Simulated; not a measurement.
## Simulated STM of Ni(110)-(1x2) missing row

Wanted: filled- and empty-state images of Ni(110)-(1x2) missing row.

Main program and level: unnamed code; plane-wave DFT, PBE-D3(BJ), built-in PAW, in the first sound run; inputs show where later runs differ.

Report form: the programs' logs are mostly left out.

## (1) Starting point

The cell holds 9 atoms: 9 Ni. Cell: a = 7.040 Å, b = 2.489 Å, c = 21.978 Å, α = 90.0°, β = 90.0°, γ = 90.0°. Vacuum lies along c.

Coordinates:

```cif
data_structure
_symmetry_space_group_name_H-M 'P 1'
_symmetry_Int_Tables_number 1
_cell_length_a 7.0400
_cell_length_b 2.4890
_cell_length_c 21.9780
_cell_angle_alpha 90.000
_cell_angle_beta 90.000
_cell_angle_gamma 90.000
_cell_volume 385.11
loop_
_atom_site_label
_atom_site_type_symbol
_atom_site_fract_x
_atom_site_fract_y
_atom_site_fract_z
_atom_site_occupancy
Ni1 Ni 0.00000 0.00000 0.38675 1
Ni2 Ni 0.50000 0.00000 0.38675 1
Ni3 Ni 0.25000 0.50000 0.44337 1
Ni4 Ni 0.75000 0.50000 0.44337 1
Ni5 Ni 0.00000 0.00000 0.50000 1
Ni6 Ni 0.50000 0.00000 0.50000 1
Ni7 Ni 0.25000 0.50000 0.55663 1
Ni8 Ni 0.75000 0.50000 0.55663 1
Ni9 Ni 0.00000 0.00000 0.61325 1
```

## (2) Relaxing the slab

The structure is relaxed first, because levels and dipoles at a surface follow the positions of the outer atoms.

input.yaml

```yaml
crystal:
  lattice:
    - [7.04, 0.0, 0.0]
    - [0.0, 2.4890158698, 0.0]
    - [0.0, 0.0, 21.9780317396]
  atoms:
    - { symbol: Ni, position: [0.0, 0.0, 0.3867498282], spin: 0.7 }
    - { symbol: Ni, position: [0.5, 0.0, 0.3867498282], spin: 0.7 }
    - { symbol: Ni, position: [0.25, 0.5, 0.4433749141], spin: 0.7 }
    - { symbol: Ni, position: [0.75, 0.5, 0.4433749141], spin: 0.7 }
    - { symbol: Ni, position: [0.0, 0.0, 0.5], spin: 0.7 }
    - { symbol: Ni, position: [0.5, 0.0, 0.5], spin: 0.7 }
    - { symbol: Ni, position: [0.25, 0.5, 0.5566250859], spin: 0.7 }
    - { symbol: Ni, position: [0.75, 0.5, 0.5566250859], spin: 0.7 }
    - { symbol: Ni, position: [0.0, 0.0, 0.6132501718], spin: 0.7 }
magnetization:
  spin_polarized: true
kpoints:
  mp_grid: { grid: [4, 11, 1] }
hamiltonian:
  xc: pbe
  dispersion: d3bj
scf:
  occupations: { method: fermi_dirac, width: 0.1 }
  convergence: { dr2_threshold: 1.0e-08 }
efield:
  axis: 3
  dipole_correction: true
  ramp_position: 0.97
  ramp_width: 0.06
relax:
  f_tol: 0.015
  max_steps: 90
  constraints: [{ sites: [0, 1, 2, 3] }]
output:
  write_potential: true
  write_density: true
  volumetric_format: npy
```

On the command line:

```sh
dft run input.yaml --threads 4 --pin off --max-ram 6144MiB --backend cpu --events-out ev --progress --plain --runs-dir out
```

The job ended after 4.3 min (4 threads of Arm Neoverse V2, shared host; peak memory 1.6 GiB; 17 min of CPU time).

The steps of the relaxation:

| step | energy less that of the first step (eV) | largest force component (eV/Å) |
| --- | --- | --- |
| 1 | 0.0000 | 0.8118 |
| 2 | -0.0491 | 0.5003 |
| 3 | -0.0767 | 0.0895 |
| 4 | -0.0775 | 0.0091 |

The run keeps the 4 symmetry operations that it works with, so distortions that break them were not tested.

The atoms that moved most (Å):

| atom | dx | dy | dz | length |
| --- | --- | --- | --- | --- |
| Ni9 | 0.000 | 0.000 | -0.192 | 0.192 |
| Ni5 | 0.000 | 0.000 | -0.051 | 0.051 |
| Ni8 | -0.033 | 0.000 | -0.033 | 0.046 |
| Ni7 | 0.033 | 0.000 | -0.033 | 0.046 |
| Ni6 | 0.000 | 0.000 | -0.013 | 0.013 |

Numbers from this step:

```
energy at zero smearing        : -52554.9257 eV
total moment                   : 6.309 μB
work function, upper face      : 4.691 eV
work function, lower face      : 4.478 eV
dipole along the normal        : -0.02064 e·Å
step between the vacuum levels : 0.2132 eV
```

Site moment by atom:

| atom | site moment (μB) |
| --- | --- |
| Ni1 | 0.780 |
| Ni2 | 0.794 |
| Ni3 | 0.687 |
| Ni4 | 0.687 |
| Ni5 | 0.767 |
| Ni6 | 0.669 |
| Ni7 | 0.733 |
| Ni8 | 0.733 |
| Ni9 | 0.757 |

The relaxation took 4 steps and lowered the energy by 0.078 eV; the largest force on the free atoms ends at 0.0091 eV/Å.

The work function of the upper face is 4.69 eV.

## (3) Images and spectra

This step: plane-wave DFT, PBE-D3(BJ), built-in PAW; Tersoff-Hamann images.

In the Tersoff-Hamann model the current follows the density of the states between the Fermi level and the bias, at the tip's place. That density is a faint tail, so the mesh is dense, empty bands are added and converged tightly, and narrow windows give the spectrum.

input.yaml

```yaml
crystal:
  lattice:
    - [7.04, 0.0, 0.0]
    - [0.0, 2.4890158698, 0.0]
    - [0.0, 0.0, 21.9780317396]
  atoms:
    - { symbol: Ni, position: [0.0, 0.0, 0.3867498282], spin: 0.7 }
    - { symbol: Ni, position: [0.5, 0.0, 0.3867498282], spin: 0.7 }
    - { symbol: Ni, position: [0.25, 0.5, 0.4433749141], spin: 0.7 }
    - { symbol: Ni, position: [0.75, 0.5, 0.4433749141], spin: 0.7 }
    - { symbol: Ni, position: [0.0, 0.0, 0.4976569845], spin: 0.7 }
    - { symbol: Ni, position: [0.5, 0.0, 0.4994084304], spin: 0.7 }
    - { symbol: Ni, position: [0.2546579355, 0.5, 0.5551384399], spin: 0.7 }
    - { symbol: Ni, position: [0.7453420645, 0.5, 0.5551384399], spin: 0.7 }
    - { symbol: Ni, position: [0.0, 0.0, 0.6045235244], spin: 0.7 }
magnetization:
  spin_polarized: true
kpoints:
  mp_grid: { grid: [10, 24, 1] }
hamiltonian:
  xc: pbe
  dispersion: d3bj
scf:
  occupations: { method: fermi_dirac, width: 0.05 }
  convergence: { dr2_threshold: 1.0e-09 }
  n_extra_bands: 20
efield:
  axis: 3
  dipole_correction: true
  ramp_position: 0.97
  ramp_width: 0.06
output:
  band_densities:
    - { e_range: [-0.05, 0] }
    - { e_range: [-0.4, 0] }
    - { e_range: [-1.2, 0] }
    - { e_range: [0, 0.05] }
    - { e_range: [0, 0.4] }
    - { e_range: [0, 1.2] }
    - { e_range: [-2.0, -1.8] }
    - { e_range: [-1.8, -1.6] }
    - { e_range: [-1.6, -1.4] }
    - { e_range: [-1.4, -1.2] }
    - { e_range: [-1.2, -1.0] }
    - { e_range: [-1.0, -0.8] }
    - { e_range: [-0.8, -0.6] }
    - { e_range: [-0.6, -0.4] }
    - { e_range: [-0.4, -0.2] }
    - { e_range: [-0.2, 0.0] }
    - { e_range: [0.0, 0.2] }
    - { e_range: [0.2, 0.4] }
    - { e_range: [0.4, 0.6] }
    - { e_range: [0.6, 0.8] }
    - { e_range: [0.8, 1.0] }
    - { e_range: [1.0, 1.2] }
    - { e_range: [1.2, 1.4] }
    - { e_range: [1.4, 1.6] }
    - { e_range: [1.6, 1.8] }
    - { e_range: [1.8, 2.0] }
  band_residual_tolerance: 0.0001
  dos: { projected: true, e_range: [-5, 4] }
  write_potential: true
  write_density: true
  volumetric_format: npy
```

Elapsed: 7.7 min, on 4 threads; peak memory 5.5 GiB.

Numbers from this step:

| Property | Result |
| --- | --- |
| energy at zero smearing | -52554.9173 eV |
| total moment | 6.446 μB |
| work function, lower face | 4.462 eV |
| dipole along the normal | -0.02214 e·Å |
| decay constant at -0.05 V | 1.150 Å⁻¹ |
| decay constant at -0.4 V | 1.176 Å⁻¹ |
| decay constant at -1.2 V | 1.218 Å⁻¹ |
| decay constant at +0.05 V | 1.142 Å⁻¹ |
| decay constant at +0.4 V | 1.117 Å⁻¹ |
| decay constant at +1.2 V | 1.116 Å⁻¹ |
| step between the vacuum levels | 0.2287 eV |

Tip height over the top atom over a1 and a2. Constant current at the density 3.135e-07 e/Å^3, sample bias +0.05 V.

Values in Å, 12 rows by 16 columns, each cell a mean:
```
4.73 4.71 4.65 4.57 4.44 4.32 4.17 4.08 4.05 4.10 4.23 4.35 4.50 4.59 4.68 4.72
4.73 4.71 4.65 4.57 4.44 4.32 4.17 4.08 4.05 4.10 4.23 4.35 4.50 4.59 4.68 4.72
4.73 4.71 4.65 4.57 4.44 4.32 4.17 4.08 4.05 4.10 4.23 4.35 4.49 4.59 4.68 4.72
4.73 4.71 4.65 4.57 4.44 4.32 4.17 4.08 4.05 4.10 4.23 4.35 4.49 4.59 4.68 4.72
4.73 4.71 4.65 4.57 4.44 4.32 4.17 4.08 4.05 4.10 4.23 4.35 4.49 4.59 4.68 4.72
4.73 4.71 4.65 4.57 4.44 4.32 4.17 4.08 4.05 4.10 4.23 4.35 4.49 4.59 4.68 4.71
4.73 4.71 4.65 4.57 4.44 4.32 4.17 4.08 4.05 4.10 4.23 4.35 4.49 4.59 4.68 4.72
4.73 4.71 4.65 4.57 4.44 4.32 4.17 4.08 4.05 4.10 4.23 4.35 4.49 4.59 4.68 4.72
4.73 4.71 4.65 4.57 4.44 4.32 4.17 4.08 4.05 4.10 4.23 4.35 4.49 4.59 4.68 4.72
4.73 4.71 4.65 4.57 4.44 4.32 4.17 4.08 4.05 4.10 4.23 4.35 4.50 4.59 4.68 4.72
4.73 4.71 4.65 4.57 4.44 4.32 4.17 4.08 4.05 4.10 4.23 4.35 4.50 4.59 4.68 4.72
4.73 4.71 4.65 4.57 4.44 4.32 4.17 4.08 4.05 4.10 4.23 4.35 4.50 4.59 4.68 4.72
```
Columns: a1 from 0 to 0.958; rows upwards: a2 from 0 to 0.944.

Tip height over the top atom over a1 and a2. Constant current at the density 2.136e-04 e/Å^3, sample bias +1.2 V, tip polarisation 0.4 along the up spin.

Ten even steps from '0' (2.29 Å) to '9' (3.31 Å):
```
999987653210001235678999
999987653210001235678999
999987653210001235678999
999987653210001235678999
999987653210001235678999
999887653210001235678899
999887653210001235678899
999887653210001235678899
999887653210001235678899
999887653210001235678899
999887653210001235678899
999887653210001235678899
999987653210001235678999
999987653210001235678999
999987653210001235678999
999987653210001235678999
999987653210001235678999
999987653210001235678999
```
Columns: a1 from 0 to 0.958; rows upwards: a2 from 0 to 0.944.

Tip height over the top atom over a1 and a2. Constant current at the density 6.308e-06 e/Å^3, sample bias -0.05 V.

Ten even steps from '0' (2.35 Å) to '9' (3.27 Å):
```
999987653210001235678999
999987653210001235678999
999987653210001235678999
999987653210001235678999
999987653210001235678999
999987653210001235678999
999987653210001235678999
999987653210001235678999
999987653210001235678999
999987653210001235678999
999987653210001235678999
999987653210001235678999
999987653210001235678999
999987653210001235678999
999987653210001235678999
999987653210001235678999
999987653210001235678999
999987653210001235678999
```
Columns: a1 from 0 to 0.958; rows upwards: a2 from 0 to 0.944.

Tip height over the top atom over a1 and a2. Constant current at the density 2.229e-06 e/Å^3, sample bias -0.4 V.

Ten even steps from '_' (3.89 Å) to '@' (4.76 Å):
```
@@@@@@@@%%##**++--::..______..::--++**##%%@@@@@@
@@@@@@@@%%##**++--::..______..::--++**##%%@@@@@@
@@@@@@@@%%##**++--::..______..::--++**##%%@@@@@@
@@@@@@@@%%##**++--::..______..::--++**##%%@@@@@@
@@@@@@@@%%##**++--::..______..::--++**##%%@@@@@@
@@@@@@@@%%##**++--::..______..::--++**##%%@@@@@@
@@@@@@@@%%##**++--::..______..::--++**##%%@@@@@@
@@@@@@@@%%##**++--::..______..::--++**##%%@@@@@@
@@@@@@@@%%##**++--::..______..::--++**##%%@@@@@@
@@@@@@@@%%##**++--::..______..::--++**##%%@@@@@@
@@@@@@@@%%##**++--::..______..::--++**##%%@@@@@@
@@@@@@@@%%##**++--::..______..::--++**##%%@@@@@@
@@@@@@@@%%##**++--::..______..::--++**##%%@@@@@@
@@@@@@@@%%##**++--::..______..::--++**##%%@@@@@@
@@@@@@@@%%##**++--::..______..::--++**##%%@@@@@@
@@@@@@@@%%##**++--::..______..::--++**##%%@@@@@@
@@@@@@@@%%##**++--::..______..::--++**##%%@@@@@@
@@@@@@@@%%##**++--::..______..::--++**##%%@@@@@@
```
Columns: a1 from 0 to 0.958; rows upwards: a2 from 0 to 0.944.

Density over a1 and a2. Constant height 4.5 Å over the top atom, sample bias +1.2 V, tip polarisation 0.4 along the up spin.

Values in units of 1e-5 e/Å³, 12 rows by 16 columns, each cell a mean:
```
1.3 1.2 1.1 0.9 0.7 0.5 0.4 0.3 0.3 0.3 0.4 0.6 0.8 0.9 1.1 1.2
1.3 1.2 1.1 0.9 0.7 0.5 0.4 0.3 0.3 0.3 0.4 0.6 0.8 0.9 1.1 1.2
1.3 1.2 1.1 0.9 0.7 0.5 0.4 0.3 0.3 0.3 0.4 0.6 0.8 0.9 1.1 1.2
1.3 1.2 1.1 0.9 0.7 0.5 0.4 0.3 0.3 0.3 0.4 0.6 0.8 0.9 1.1 1.2
1.3 1.2 1.1 0.9 0.7 0.5 0.4 0.3 0.3 0.3 0.4 0.6 0.8 0.9 1.1 1.2
1.3 1.2 1.0 0.9 0.7 0.5 0.4 0.3 0.3 0.3 0.4 0.6 0.8 0.9 1.1 1.2
1.3 1.2 1.0 0.9 0.7 0.5 0.4 0.3 0.3 0.3 0.4 0.6 0.8 0.9 1.1 1.2
1.3 1.2 1.1 0.9 0.7 0.5 0.4 0.3 0.3 0.3 0.4 0.6 0.8 0.9 1.1 1.2
1.3 1.2 1.1 0.9 0.7 0.5 0.4 0.3 0.3 0.3 0.4 0.6 0.8 0.9 1.1 1.2
1.3 1.2 1.1 0.9 0.7 0.5 0.4 0.3 0.3 0.3 0.4 0.6 0.8 0.9 1.1 1.2
1.3 1.2 1.1 0.9 0.7 0.5 0.4 0.3 0.3 0.3 0.4 0.6 0.8 0.9 1.1 1.2
1.3 1.2 1.1 0.9 0.7 0.5 0.4 0.3 0.3 0.3 0.4 0.6 0.8 0.9 1.1 1.2
```
Columns: a1 from 0 to 0.958; rows upwards: a2 from 0 to 0.944.

The local density of states 4 A over the top atom by energy, zero at the Fermi level; values in e/(Å³ eV):

| energy (eV) | mean over the cell | over Ni (atom 9) |
| --- | --- | --- |
| -1.90 | 2.1e-6 | 3.2e-6 |
| -1.70 | 2.5e-6 | 4.5e-6 |
| -1.50 | 4.6e-6 | 9.1e-6 |
| -1.30 | 6.6e-6 | 1.1e-5 |
| -1.10 | 6.3e-6 | 1.2e-5 |
| -0.90 | 9.1e-6 | 2.0e-5 |
| -0.70 | 7.6e-6 | 1.5e-5 |
| -0.50 | 1.4e-5 | 2.7e-5 |
| -0.30 | 2.5e-5 | 5.3e-5 |
| -0.10 | 1.1e-5 | 2.1e-5 |
| -0.03 | 1.3e-5 | 2.2e-5 |
| 0.03 | 2.0e-5 | 3.7e-5 |
| 0.10 | 1.2e-5 | 2.3e-5 |
| 0.30 | 4.1e-5 | 8.3e-5 |
| 0.50 | 2.5e-5 | 4.8e-5 |
| 0.70 | 1.6e-5 | 2.8e-5 |
| 0.90 | 2.0e-5 | 3.4e-5 |
| 1.10 | 1.8e-5 | 2.8e-5 |
| 1.30 | 1.6e-5 | 2.9e-5 |
| 1.50 | 5.7e-5 | 1.0e-4 |
| 1.70 | 1.1e-4 | 2.2e-4 |
| 1.90 | 1.9e-4 | 3.7e-4 |

Table of spin polarisation of the vacuum states at 4 A by energy, zero at the Fermi level:

| energy (eV) | mean over the cell | over Ni (atom 9) |
| --- | --- | --- |
| -1.90 | 0.545 | 0.707 |
| -1.70 | 0.280 | 0.285 |
| -1.50 | 0.207 | 0.209 |
| -1.30 | 0.0517 | 0.0928 |
| -1.10 | 0.420 | 0.558 |
| -0.90 | 0.206 | 0.294 |
| -0.70 | -0.0746 | 0.118 |
| -0.50 | -0.0364 | 0.0679 |
| -0.30 | 0.180 | 0.173 |
| -0.10 | 0.279 | 0.321 |
| -0.03 | 0.693 | 0.767 |
| 0.03 | 0.808 | 0.822 |
| 0.10 | 0.378 | 0.322 |
| 0.30 | -0.506 | -0.558 |
| 0.50 | -0.564 | -0.623 |
| 0.70 | -0.0941 | -0.152 |
| 0.90 | -0.244 | -0.273 |
| 1.10 | -0.199 | -0.172 |
| 1.30 | -0.0687 | -0.0802 |
| 1.50 | 0.636 | 0.666 |
| 1.70 | 0.811 | 0.826 |
| 1.90 | -0.228 | -0.198 |

States from -1.2 to 0 eV. The planar mean of the window's density by height over the top atom:

| height over the top atom (Å) | planar mean of the window's density (e/Å³) |
| --- | --- |
| 1.50 | 0.00570 |
| 1.75 | 0.00319 |
| 2.00 | 0.00176 |
| 2.25 | 9.8e-4 |
| 2.50 | 5.4e-4 |
| 2.75 | 3.0e-4 |
| 3.00 | 1.6e-4 |
| 3.25 | 9.0e-5 |
| 3.50 | 4.9e-5 |
| 3.75 | 2.7e-5 |
| 4.00 | 1.5e-5 |
| 4.25 | 7.9e-6 |
| 4.50 | 4.3e-6 |
| 4.75 | 2.3e-6 |
| 5.00 | 1.3e-6 |
| 5.25 | 6.8e-7 |
| 5.50 | 3.7e-7 |
| 5.75 | 2.0e-7 |
| 6.00 | 1.1e-7 |
| 6.25 | 5.9e-8 |
| 6.50 | 3.2e-8 |
| 6.75 | 1.8e-8 |
| 7.00 | 9.8e-9 |

Projected DOS per atom over height of the atomic layer and energy from the Fermi level. Layers: Ni2 Ni2 Ni2 Ni2 Ni from below.

Values in states/eV, 22 rows by 5 columns, each cell a mean:
```
0.12 0.11 0.10 0.10 0.11
0.16 0.15 0.12 0.14 0.12
0.18 0.17 0.15 0.15 0.14
0.22 0.21 0.19 0.20 0.19
0.24 0.25 0.21 0.22 0.26
0.25 0.27 0.23 0.25 0.29
0.27 0.26 0.25 0.27 0.26
0.33 0.29 0.30 0.31 0.32
0.77 0.64 0.74 0.61 0.86
2.06 1.73 1.67 1.99 1.75
2.45 1.52 1.35 1.99 2.15
4.12 3.33 2.97 3.57 3.84
3.68 2.27 2.35 3.24 3.34
3.35 2.48 2.41 2.68 3.39
2.53 2.33 2.36 2.71 2.91
2.34 2.60 2.38 2.36 2.41
1.59 2.11 1.89 1.76 1.71
1.05 1.84 1.73 1.32 1.10
0.73 1.55 1.78 1.20 0.97
0.52 1.17 1.64 0.81 0.55
0.35 0.75 1.03 0.61 0.40
0.21 0.39 0.40 0.35 0.21
```
Columns: height of the atomic layer (Å) from 8.5 to 13.3 (not evenly spaced); rows upwards: energy from the Fermi level (eV) from -4.97 to 3.92.

Spin density in the ca plane at fractional y = 0.000, with atoms of Ni within 0.2 Å of it.

Values in e/Å³, 10 rows by 16 columns, each cell a mean:
```
0.0 0.0 0.0 0.0 0.0 0.1 0.5 0.0 0.4 0.2 0.1 0.4 0.0 0.0 0.0 0.0
0.0 0.0 0.0 0.0 0.0 0.0 0.0 0.0 0.0 0.0 0.0 0.0 0.0 0.0 0.0 0.0
0.0 0.0 0.0 0.0 0.0 0.0 0.0 0.0 0.0 0.0 0.0 0.0 0.0 0.0 0.0 0.0
0.0 0.0 0.0 0.0 0.0 0.0 0.0 0.0 0.0 0.0 0.0 0.0 0.0 0.0 0.0 0.0
0.0 0.0 0.0 0.0 0.0 0.1 1.0 0.0 0.7 0.3 0.0 0.0 0.0 0.0 0.0 0.0
0.0 0.0 0.0 0.0 0.0 0.1 0.5 0.0 0.4 0.2 0.0 0.0 0.0 0.0 0.0 0.0
0.0 0.0 0.0 0.0 0.0 0.0 0.0 0.0 0.0 0.0 0.0 0.0 0.0 0.0 0.0 0.0
0.0 0.0 0.0 0.0 0.0 0.0 0.0 0.0 0.0 0.0 0.0 0.0 0.0 0.0 0.0 0.0
0.0 0.0 0.0 0.0 0.0 0.0 0.0 0.0 0.0 0.0 0.0 0.0 0.0 0.0 0.0 0.0
0.0 0.0 0.0 0.0 0.0 0.1 1.0 0.0 0.9 0.3 0.2 0.9 0.0 0.0 0.0 0.0
```
Columns run along c (16.0 Å, from fractional 0.10 to 0.83 of the cell), rows up along a (7.0 Å). Atoms in or near the plane, at fractional coordinates: Ni at (0.39, 0.00), Ni at (0.39, 0.50), Ni at (0.50, 0.00), Ni at (0.50, 0.50), Ni at (0.60, 0.00).

Band density in the ca plane at fractional y = 0.000, with atoms of Ni within 0.2 Å of it.

Ten steps, logarithmic in the rise over the least value, from '0' (0.00 Å⁻³) to '9' (0.31 Å⁻³), each cell a mean:
```
00000000000000026873002685101687410000000000
00000000000000023331001343001333310000000000
00000000000000011100000110000001100000000000
00000000000000000000000000000000000000000000
00000000000000000000000000000000000000000000
00000000000000000000000000000000000000000000
00000000000000011110000010000000000000000000
00000000000000123431001342000000000000000000
00000000000000136874102675200000000000000000
00000000000000247984103786310000000000000000
00000000000000135652001464100000000000000000
00000000000000112220000121000000000000000000
00000000000000001100000000000000000000000000
00000000000000000000000000000000000000000000
00000000000000000000000000000000000000000000
00000000000000000000000000000000000000000000
00000000000000012221000221000112210000000000
00000000000000025663002564101566410000000000
00000000000000027983001795000698300000000000
```
Columns run along c (16.0 Å, from fractional 0.10 to 0.83 of the cell), rows up along a (7.0 Å). Atoms in or near the plane, at fractional coordinates: Ni at (0.39, 0.00), Ni at (0.39, 0.50), Ni at (0.50, 0.00), Ni at (0.50, 0.50), Ni at (0.60, 0.00).

Band density in the ca plane at fractional y = 0.000, with atoms of Ni within 0.2 Å of it.

Values in Å⁻³, 10 rows by 16 columns, each cell a mean:
```
0.0 0.0 0.0 0.0 0.0 0.1 0.7 0.0 0.3 0.1 0.1 0.5 0.0 0.0 0.0 0.0
0.0 0.0 0.0 0.0 0.0 0.0 0.0 0.0 0.0 0.0 0.0 0.0 0.0 0.0 0.0 0.0
0.0 0.0 0.0 0.0 0.0 0.0 0.0 0.0 0.0 0.0 0.0 0.0 0.0 0.0 0.0 0.0
0.0 0.0 0.0 0.0 0.0 0.0 0.1 0.0 0.0 0.0 0.0 0.0 0.0 0.0 0.0 0.0
0.0 0.0 0.0 0.0 0.0 0.1 1.2 0.0 0.4 0.2 0.0 0.0 0.0 0.0 0.0 0.0
0.0 0.0 0.0 0.0 0.0 0.1 0.7 0.0 0.2 0.1 0.0 0.0 0.0 0.0 0.0 0.0
0.0 0.0 0.0 0.0 0.0 0.0 0.0 0.0 0.0 0.0 0.0 0.0 0.0 0.0 0.0 0.0
0.0 0.0 0.0 0.0 0.0 0.0 0.0 0.0 0.0 0.0 0.0 0.0 0.0 0.0 0.0 0.0
0.0 0.0 0.0 0.0 0.0 0.0 0.0 0.0 0.0 0.0 0.0 0.0 0.0 0.0 0.0 0.0
0.0 0.0 0.0 0.0 0.0 0.1 1.2 0.0 0.5 0.1 0.2 0.8 0.0 0.0 0.0 0.0
```
Columns run along c (16.0 Å, from fractional 0.10 to 0.83 of the cell), rows up along a (7.0 Å). Atoms in or near the plane, at fractional coordinates: Ni at (0.39, 0.00), Ni at (0.39, 0.50), Ni at (0.50, 0.00), Ni at (0.50, 0.50), Ni at (0.60, 0.00).

By hand: a state at energy E under a flat barrier decays with κ = 0.512 √(barrier in eV) Å⁻¹. For the window at +0.05 V the mean barrier is 4.69 − (+0.03) = 4.67 eV, so κ = 1.11 Å⁻¹ for states at the zone centre; the fit gives 1.14 Å⁻¹. It is larger, as for states with momentum along the surface, which decay faster.

Over the biases and setpoints the corrugation runs from 0.62 to 1.3 Å.

(Continued in part 2 of 2.)

[Logs are printed without paths, hosts, clocks, repeated set-up lines and the standing remarks that a program may print on its own settings, such as how far it seeks lower states.]

[Hosts, paths, dates, database ids (printed as entryN), source tags and the programs' standing remarks are cut or masked in the printed files.]
